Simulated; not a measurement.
Records of electronic-structure calculations.

How settings change the result for C(111) slab, H on the bottom face (176 atoms). The cell holds 176 atoms: 160 C and 16 H. Its edges and angles: a = 10.089 Å, b = 10.089 Å, c = 21.842 Å, α = 90.0°, β = 90.0°, γ = 120.0°. It derives from C (diamond-structure). diamond-structure C (a = 3.567 A), (111) slab of 10 atomic planes, 4 x 4 surface cells, H on the broken bonds of the bottom face, 12 A of vacuum; displaced by a Gaussian of 0.02 A. Regions: slab, 160 atoms (160 C); hydrogen, 16 atoms (16 H). Vacuum lies along c. The calculation used Kohn-Sham DFT, PBE+D4, PAW (set soft_2), plane waves (and 3 further levels or steps), with cutoff 420 eV, 2×2×1 k-mesh, Fermi-Dirac occupations, smearing width 0.05 eV, threads 4, repeats 1×1×1 in one of its runs. The free energy per atom is -229.4096 eV/atom. The r.m.s. force component is 1.399 eV/Å. The wall time of the 9 DFT runs is 76 min. It took 9 runs, 76 min in all on 4 threads of Arm Neoverse V2, shared host (the runs of this entry). Tightening the reference moves its forces by 0.14 % with a cutoff of 600 eV, 0.19 % with the k-mesh 3×3×1 and 1.1 % with cutting off the images along the normal, so it isn't converged in the treatment of images. Of the other numerical variants, support functions low (0.16 %) stays within 1 % of the reference; Γ point alone (3.1 %) and cutoff 250 eV (10 %) lie over 1 %. Among the changes of functional, dispersion, potentials or spin set against this reference, functional LDA (no dispersion) moves the forces most, by 105 meV/Å r.m.s. (7.5 %). The program's warnings: slots ram shed and xc potential rough in thin density. In the reference run: 60 levels are partly filled, by over 2 % (on the run's k-points): no clear gap opens at this level. Levels of broken or missing bonds inside a gap of the host would look the same. The geometry was built by rule, was displaced at random and isn't relaxed at this level: its force components are 1.4 eV/Å r.m.s. Beside vacuum, support functions can miss their usual error bounds without a warning. The main run has no spin polarisation, so any moments at edges, vacancies or dangling bonds can't form in it.

[Hosts, paths, dates, database ids (printed as entryN), source tags and the programs' standing remarks are cut or masked in the printed files.]
